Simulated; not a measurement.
# (GaSb)1(InAs)3 [001] superlattice, started as zinc blende: phonon inputs changed

Wanted: the effect of changed and faulty phonon settings on (GaSb)1(InAs)3 [001] superlattice, started as zinc blende.

Main program and level: unnamed code; DFT PBEsol, scalar-relativistic, plane waves, PAW.

The structure was built from a prototype and need not be the compound's stable phase.

## (1) Starting point

It takes space group Pmm2 (No. 25, orthorhombic). Conventional cell: a = 4.294 Å, b = 4.314 Å, c = 12.213 Å, α = 90.00°, β = 90.00°, γ = 90.00°. Nearest to As lie 4 In at 2.64 Å. Nearest to As lie 2 Ga at 2.52 Å and 2 In at 2.64 Å. Ga has 2 As at 2.52 Å and 2 Sb at 2.63 Å nearest. Nearest to In lie 2 As at 2.64 Å and 2 Sb at 2.78 Å. In has 4 As at 2.64 Å nearest. Farther neighbours are not listed.

As a file:

```cif
data_structure
_symmetry_space_group_name_H-M 'P 1'
_symmetry_Int_Tables_number 1
_cell_length_a 4.3143
_cell_length_b 4.2935
_cell_length_c 12.2130
_cell_angle_alpha 90.000
_cell_angle_beta 90.000
_cell_angle_gamma 90.000
_cell_volume 226.23
loop_
_atom_site_label
_atom_site_type_symbol
_atom_site_fract_x
_atom_site_fract_y
_atom_site_fract_z
_atom_site_occupancy
As1 As 0.00000 0.50000 0.37936 1
As2 As 0.50000 0.00000 0.62878 1
As3 As 0.00000 0.50000 0.87901 1
Ga4 Ga 0.00000 0.00000 0.98754 1
In5 In 0.50000 0.50000 0.25531 1
In6 In 0.00000 0.00000 0.50479 1
In7 In 0.50000 0.50000 0.75389 1
Sb8 Sb 0.50000 0.00000 0.11133 1
```

## (2) Modes at Γ

The cell comes from relaxations at this level that are not shown. The zone centre is the only wavevector solved here; it holds the modes that light can see, as far as symmetry allows. No field response is asked, and the gap on the mesh is small against the smearing.

File input.yaml:

```yaml
crystal:
  lattice:
    - [3.0506922246, 3.0506922246, 0.0]
    - [-3.0359815267, 3.0359815267, 0.0]
    - [0.0, 0.0, 12.2130207099]
  atoms:
    - { symbol: As, position: [0.0, 0.5, 0.3793556713] }
    - { symbol: As, position: [0.5, 1.0, 0.6287759959] }
    - { symbol: As, position: [0.0, 0.5, 0.8790063656] }
    - { symbol: Ga, position: [0.0, 0.0, -0.012463406] }
    - { symbol: In, position: [0.5, 0.5, 0.2553130892] }
    - { symbol: In, position: [0.0, 0.0, 0.5047943029] }
    - { symbol: In, position: [0.5, 0.5, 0.7538927034] }
    - { symbol: Sb, position: [0.5, 1.0, 0.1113252777] }
kpoints:
  mp_grid: { grid: [8, 8, 4] }
hamiltonian:
  xc: pbesol
scf:
  occupations: { method: methfessel_paxton, width: 0.2 }
output:
  eigenvalues: true
phonons:
  method: dfpt
```

Launch:

```bash
> dft run input.yaml --threads 4 --pin off --max-ram 14336MiB --backend cpu --events-out ev --progress --plain --runs-dir out
```

Numbers of over 12 decimals in the logs are rounded to 6 here.

Output:

```text
zone centre: on kpoints.mp_grid the ground state, and the responses unless they are solved on pairs of k-points, stand on 102 of the mesh's 256 k-points, reduced under 2 symmetry operations, with k and −k counted as one. Each operation leaves every solved displacement unchanged or reverses it
Engine: dft, aarch64-unknown-linux-gnu
Pseudopotentials: kind: paw
Pseudopotential: As, paw, valence charge 15, recommended cutoff 420 eV (normal), As.paw
Pseudopotential: Ga, paw, valence charge 13, recommended cutoff 420 eV (normal), Ga.paw
Pseudopotential: In, paw, valence charge 13, recommended cutoff 420 eV (normal), In.paw
Pseudopotential: Sb, paw, valence charge 15, recommended cutoff 420 eV (normal), Sb.paw
Functional definition: PBEsol
  exchange = pbesol_x
  correlation = pbesol_c
Crystal: 8 atoms, lattice volume = 226.230 Å³
Basis set: ecut = 420 eV, 4369 PW (Γ), exchange–correlation on 60×60×180 points (8 copies of the dense FFT grid, shifted against one another)
Bands: 68, of which v1, the nominal top of the filled ones, is band 56 counted from 1 (55 counted from 0)
Symmetry: 4 space group operations
k-points: 102 of 256 (irreducible under 2 space group operations, time reversal used)
Non-local potential: As, projectors of the file, l = 0: 2, l = 1: 2, l = 2: 3, l = 3: 1
Non-local potential: Ga, projectors of the file, l = 0: 2, l = 1: 2, l = 2: 3, l = 3: 1
Non-local potential: In, projectors of the file, l = 0: 2, l = 1: 2, l = 2: 2, l = 3: 2
Non-local potential: Sb, projectors of the file, l = 0: 2, l = 1: 2, l = 2: 2, l = 3: 2
PAW form: soft (Blöchl's): semilocal exchange-correlation on the pseudo side does not see the compensation charge
PAW frozen core: As, regenerated for the run's functional, and the local potential with it (the file was generated under x = pbe(κ = 0.804, μ = 0.219515), c = pbe(β = 0.066725))
PAW frozen core: Ga, regenerated for the run's functional, and the local potential with it (the file was generated under x = pbe(κ = 0.804, μ = 0.219515), c = pbe(β = 0.066725))
PAW frozen core: In, regenerated for the run's functional, and the local potential with it (the file was generated under x = pbe(κ = 0.804, μ = 0.219515), c = pbe(β = 0.066725))
PAW frozen core: Sb, regenerated for the run's functional, and the local potential with it (the file was generated under x = pbe(κ = 0.804, μ = 0.219515), c = pbe(β = 0.066725))
PAW one-centre angular grid: As, 590 points (default); XC on 64 Gauss nodes
PAW one-centre angular grid: Ga, 590 points (default); XC on 64 Gauss nodes
PAW one-centre angular grid: In, 590 points (default); XC on 64 Gauss nodes
PAW one-centre angular grid: Sb, 590 points (default); XC on 64 Gauss nodes
Initial density: superposition of atomic densities (neutral atoms: chi_scale 0, normalization atom), corrected by the library's trained network
Initial wavefunctions: pseudopotential atomic-orbital guess
Functional: x = pbesol(κ = 0.804, μ = 0.123457), c = pbesol(β = 0.046)
SCF iter   1: F=—  HF=-41167.936875 eV  |F-HF|=—  |Δ(HF+E_count)|=         —  Δρ=4.13e-3  dr2=6.36e-2  ethr=1.77e-3  ⟨swp⟩=6.2  Hψ=26579  notcnv=0
preconditioner: auto → Kerker (q_TF=auto, 2.427 Å⁻¹)  [metal: Δε(μ)=0.045 eV  Ē_g=13.795 eV  σ=0.200 eV  W_gap=0.19  n_scr=56 (ndim 8)  ℏωp=20.9 eV  f_vac=0.102  D(μ)=0.20/eV (n_scr^D=0)]
SCF iter   2: F=—  HF=-41167.917673 eV  |F-HF|=—  |Δ(HF+E_count)|=   1.92e-2  S|Δr|=    0.00e0  Δρ=2.38e-3  dr2=2.38e-2  ethr=5.68e-5  ⟨swp⟩=1.0  Hψ=8262  notcnv=0
SCF iter   3: F=—  HF=-41167.912171 eV  |F-HF|=—  |Δ(HF+E_count)|=   5.50e-3  S|Δr|=    0.00e0  Δρ=7.67e-4  dr2=2.84e-3  ethr=2.13e-5  ⟨swp⟩=3.0  Hψ=11651  notcnv=0
SCF iter   4: F=—  HF=-41167.912009 eV  |F-HF|=—  |Δ(HF+E_count)|=   1.62e-4  S|Δr|=    0.00e0  Δρ=4.02e-4  dr2=8.51e-4  ethr=2.54e-6  ⟨swp⟩=2.0  Hψ=12071  notcnv=0
SCF iter   5: F=—  HF=-41167.912339 eV  |F-HF|=—  |Δ(HF+E_count)|=   3.30e-4  S|Δr|=    0.00e0  Δρ=2.21e-4  dr2=1.96e-4  ethr=7.60e-7  ⟨swp⟩=2.0  Hψ=10041  notcnv=0
SCF iter   6: F=—  HF=-41167.912363 eV  |F-HF|=—  |Δ(HF+E_count)|=   2.40e-5  S|Δr|=    0.00e0  Δρ=1.13e-4  dr2=6.83e-5  ethr=1.75e-7  ⟨swp⟩=2.0  Hψ=10047  notcnv=0
SCF iter   7: F=—  HF=-41167.912381 eV  |F-HF|=—  |Δ(HF+E_count)|=   1.79e-5  S|Δr|=    0.00e0  Δρ=3.97e-5  dr2=1.71e-5  ethr=6.10e-8  ⟨swp⟩=2.0  Hψ=11577  notcnv=0
SCF iter   8: F=—  HF=-41167.912382 eV  |F-HF|=—  |Δ(HF+E_count)|=   1.66e-6  S|Δr|=    0.00e0  Δρ=1.79e-5  dr2=7.27e-6  ethr=1.53e-8  ⟨swp⟩=2.0  Hψ=12034  notcnv=0
SCF iter   9: F=—  HF=-41167.912408 eV  |F-HF|=—  |Δ(HF+E_count)|=   2.56e-5  S|Δr|=    0.00e0  Δρ=9.89e-6  dr2=2.50e-6  ethr=6.49e-9  ⟨swp⟩=2.1  Hψ=7330  notcnv=0
SCF iter  10: F=—  HF=-41167.912408 eV  |F-HF|=—  |Δ(HF+E_count)|=   1.62e-7  S|Δr|=    0.00e0  Δρ=4.61e-6  dr2=2.63e-7  ethr=2.23e-9  ⟨swp⟩=2.0  Hψ=12085  notcnv=0
SCF iter  11: F=—  HF=-41167.912408 eV  |F-HF|=—  |Δ(HF+E_count)|=   4.05e-8  S|Δr|=    0.00e0  Δρ=2.89e-6  dr2=5.29e-8  ethr=2.35e-10  ⟨swp⟩=2.0  Hψ=12079  notcnv=0
SCF iter  12: F=—  HF=-41167.912408 eV  |F-HF|=—  |Δ(HF+E_count)|=   1.64e-8  S|Δr|=    0.00e0  Δρ=1.32e-6  dr2=1.54e-8  ethr=4.72e-11  ⟨swp⟩=2.0  Hψ=12081  notcnv=0
SCF iter  13: F=—  HF=-41167.912408 eV  |F-HF|=—  |Δ(HF+E_count)|=   3.46e-9  S|Δr|=    0.00e0  Δρ=6.14e-7  dr2=3.18e-9  ethr=1.37e-11  ⟨swp⟩=2.0  Hψ=12090  notcnv=0
SCF iter  14: F=—  HF=-41167.912408 eV  |F-HF|=—  |Δ(HF+E_count)|=  1.46e-10  S|Δr|=    0.00e0  Δρ=4.18e-7  dr2=9.61e-10  ethr=2.84e-12  ⟨swp⟩=2.0  Hψ=11570  notcnv=0
SCF iter  15: F=—  HF=-41167.912408 eV  |F-HF|=—  |Δ(HF+E_count)|=  1.24e-10  S|Δr|=    0.00e0  Δρ=3.11e-7  dr2=3.53e-10  ethr=1.00e-12  ⟨swp⟩=2.0  Hψ=10038  notcnv=0
SCF iter  16: F=—  HF=-41167.912408 eV  |F-HF|=—  |Δ(HF+E_count)|=  1.53e-10  S|Δr|=    0.00e0  Δρ=1.01e-7  dr2=1.05e-10  ethr=1.00e-12  ⟨swp⟩=2.0  Hψ=8266  notcnv=0
SCF iter  17: F=—  HF=-41167.912408 eV  |F-HF|=—  |Δ(HF+E_count)|=  1.46e-11  S|Δr|=    0.00e0  Δρ=3.65e-8  dr2=1.69e-11  ethr=1.00e-12  ⟨swp⟩=1.0  Hψ=6374  notcnv=0
SCF iter  18: F=-41167.912408 eV  HF=-41167.912408 eV  |F-HF|=0.00e0  |Δ(HF+E_count)|=  1.46e-11  S|Δr|=    0.00e0  Δρ=1.91e-8  dr2=3.65e-12  ethr=1.00e-12  ⟨swp⟩=10.4  Hψ=36617  notcnv=0
SCF 1 converged in 18 iterations: F = -41167.912408 eV  dr2 = 3.65e-12
  greatest PAW one-centre occupation: 0.999 electrons in one spin orbital (limit 2), on the As atom at site 2 (counted from 0), in its partial waves of l = 2
DFPT response loops at Γ: preconditioner auto → Kerker (q_TF=auto, 2.427 Å⁻¹) (partly filled bands, converged f_vac=0.087); β = 1.00, the filter's whole step (`scf.mixing.beta` (0.50) is not read by the response loops under this deck's `scf.mixing.preconditioner`; to damp them name `kerker` or `kerker_dos`, under which they read `scf.mixing.beta`, and type it under 1.00, their step now; both keys bind the ground state too); Broyden in place of MSR1
SCF converged after 18 iterations
Stability not checked: this state was not tested for a lower state beside it, because cold or Methfessel-Paxton smearing, or corrected tetrahedra, fill the levels in a way that the test cannot read (fill_not_monotonic; see scf.lower_state_search)
Free energy (F): -41167.912408 eV
Harris-Foulkes:  -41167.912408 eV  (|F-HF|=0.00e0)
Internal energy: -41167.914923 eV  (E = F + TS)
E sigma→0 (E₀):  -41167.913037 eV
Entropy (-TS):   0.002516 eV (0.314 meV/atom)
Fermi energy:    7.633381 eV
Step filling:    the computed levels leave a gap of 0.0423 eV = 0.2 smearing widths at the electron count; against every level under it full and every level over it empty, smearing changes F+E_penalty+E_count by +0.718 meV and its σ→0 estimate by +0.089 meV
--- Per-component energies (eV) ---
  E_band       = -1230.426580
  E_kinetic    = 1363.561534
  E_local      = -13882.253856  (includes V_loc(G=0)·N_el)
  E_nonlocal   = -108.820721
  E_hartree    = 6606.489430
  E_xc         = -1081.223245
  E_vxc        = -690.631789  (∫ρ·V_xc dr)
  E_paw        = -24082.963674  (= ΣΔE_a)
  E_vpaw       = -1125.260539  (= ΣTr[D̂ρ^β])
  E_aug_tail   = -0.000011  (compensation charges beyond the density's cutoff)
  E_ewald      = -9987.506208
  E_core_change = 4.801828  (= ΣΔE_core)
  E_smearing   = 0.002516  (= −TS)
  E_closure    = 0.000000  (closes the sum)
  Σ components = -41167.912408   (vs F -41167.912408, Δ=0.00e0)
--- Band table (eV; the first three rows and the last of 102) ---
  k-point 0: bands = [... 52 lower, 6.3223, 7.0928, 7.4503, 7.5031, 7.6561, 8.8637, 8.9784, 9.4331, ... 8 higher]
  k-point 1: bands = [... 52 lower, 6.4501, 6.5247, 7.3504, 7.5256, 8.1476, 8.8386, 9.0261, 9.3298, ... 8 higher]
  k-point 2: bands = [... 52 lower, 6.7370, 6.7676, 7.0966, 7.3524, 8.5767, 8.8679, 9.1211, 9.3756, ... 8 higher]
  k-point 101: bands = [... 52 lower, 4.8009, 4.8271, 4.8885, 4.9478, 9.7127, 9.7400, 9.8049, 9.8856, ... 8 higher]
--- Phonons (Γ-DFPT): 16 representative perturbations + reference, on 102 of 256 k-points (Σ response iterations 53) ---
  k mesh reduced under 2 symmetry operations, with k and −k counted as one. Each operation leaves every solved displacement unchanged or reverses it
  ASR residual: 3.004e-4 → 0.000e0 eV/Å²; symmetrization residual: 2.894e-5 eV/Å²
  ASR residual per site (eV/Å²): 1.71e-4 2.34e-5 3.00e-4 1.89e-4 2.43e-4 3.30e-5 1.04e-4 1.81e-4
  Γ frequencies (cm⁻¹): 0.00 0.00 0.00 39.96 42.49 46.83 46.99 52.29 53.94 95.37 103.44 170.41 178.80 180.40 205.39 206.40 207.90 208.43 209.01 211.62 213.11 214.79 217.42 230.05
  non-analytic LO–TO correction: not included (Born effective charges unavailable; polar crystals: no LO–TO splitting at Γ)
```

Elapsed: 12 min, on 4 threads of Arm Neoverse V2, shared host; peak memory 5 GiB; 47 min of CPU time.

The column dr2 measures how far the density is from self-consistency, as an energy; F and HF (Harris–Foulkes) agree once it is small.

Numbers from this step:

```yaml
volume_per_atom: 28.28 Å³
gap_on_the_k_mesh: 0.04227 eV
sum_rule_residual_before_enforcement: 3.00e-4 eV/Å²
point_group: mm2
highest_optical_mode_at_the_zone_centre_no_lo_to_term: 230.1 cm⁻¹
lowest_optical_zone_centre_mode: 39.96 cm⁻¹
```

Patterns of degenerate modes are one choice out of their space. The modes at Γ (shares of kinetic energy by element, %):

```csv
mode,frequency (cm⁻¹),symmetry,As %,Ga %,In %,Sb %
1,0.0,acoustic,30,9,45,16
2,0.0,acoustic,30,9,45,16
3,0.0,acoustic,30,9,45,16
4,40.0,B1,11,2,57,31
5,42.5,B2,24,13,46,17
6,46.8,B1,33,3,64,0
7,47.0,B2,31,1,67,2
8,52.3,B2,16,15,42,27
9,53.9,B1,39,41,20,0
10,95.4,A1,19,2,53,27
11,103.4,A1,38,14,42,6
12,170.4,A1,3,8,75,13
13,178.8,B1,1,0,46,53
14,180.4,A1,57,10,9,24
15,205.4,B2,46,16,24,14
16,206.4,B1,65,1,34,0
17,207.9,B2,60,4,33,3
18,208.4,B1,66,0,34,0
19,209.0,B2,68,0,31,1
20,211.6,A1,55,7,33,5
21,213.1,B1,54,44,1,0
22,214.8,A1,57,1,37,5
23,217.4,B2,25,41,13,21
24,230.1,A1,41,48,6,5
```

Displacements in mode 4 (40.0 cm⁻¹), the largest set to 1:
```
As1 -0.48  0.48  0.00
As2 -0.40  0.40  0.00
As3 -0.28  0.28  0.00
Ga4 -0.26  0.26  0.00
In5  1.00 -1.00  0.00
In6 -0.60  0.60  0.00
In7 -0.41  0.41  0.00
Sb8  0.89 -0.89  0.00
```

Displacements in mode 17 (207.9 cm⁻¹), the largest set to 1:
```
As1  1.00  1.00  0.00
As2  0.90  0.90  0.00
As3 -0.03 -0.03  0.00
Ga4  0.35  0.35  0.00
In5 -0.56 -0.56  0.00
In6 -0.57 -0.57  0.00
In7 -0.05 -0.05  0.00
Sb8 -0.23 -0.23  0.00
```

Before it was imposed, the acoustic sum rule was missed by 3.0e-4 eV/Å². Small misses are needed for a sound result but don't prove that mesh and cutoff are converged. The lowest optical mode is real, 40.0 cm⁻¹.

## (3) Test: finite displacements in the unit cell alone

The change under test: finite displacements in the unit cell alone. Against the base run the input also has a cap on SCF iterations.

input.yaml, as its differences from that of step 2:

```diff
@@ -20,2 +20,3 @@
   occupations: { method: methfessel_paxton, width: 0.2 }
+  max_iter: 70
 output:
@@ -23,2 +24,2 @@
 phonons:
-  method: dfpt
+  method: fd
```

Output:

```text
Error: invalid value for `phonons.supercell`: required by the finite-displacement method on a deck with neither qmesh nor qpoints — the diagonal repeat sets the real-space truncation of the force constants; set supercell: [n1, n2, n3], or qmesh: [n1, n2, n3] to solve the wavevectors of that mesh each in its own smallest supercell, or method: dfpt for the supercell-free response
```

Elapsed: 0.02 s, on 4 threads; peak memory 0.031 GiB.

The input was rejected at the start.

The program's message: “Error: invalid value for `phonons.supercell`: required by the finite-displacement method on a deck with neither qmesh nor qpoints — the diagonal repeat sets the real-space truncation of the force cons …”

The fault put into the input: finite displacements without a supercell.

(Continued in part 2 of 2.)

[Logs are printed without paths, hosts, clocks, repeated set-up lines and the standing remarks that a program may print on its own settings, such as how far it seeks lower states.]

[Hosts, paths, dates, database ids (printed as entryN), source tags and the programs' standing remarks are cut or masked in the printed files.]
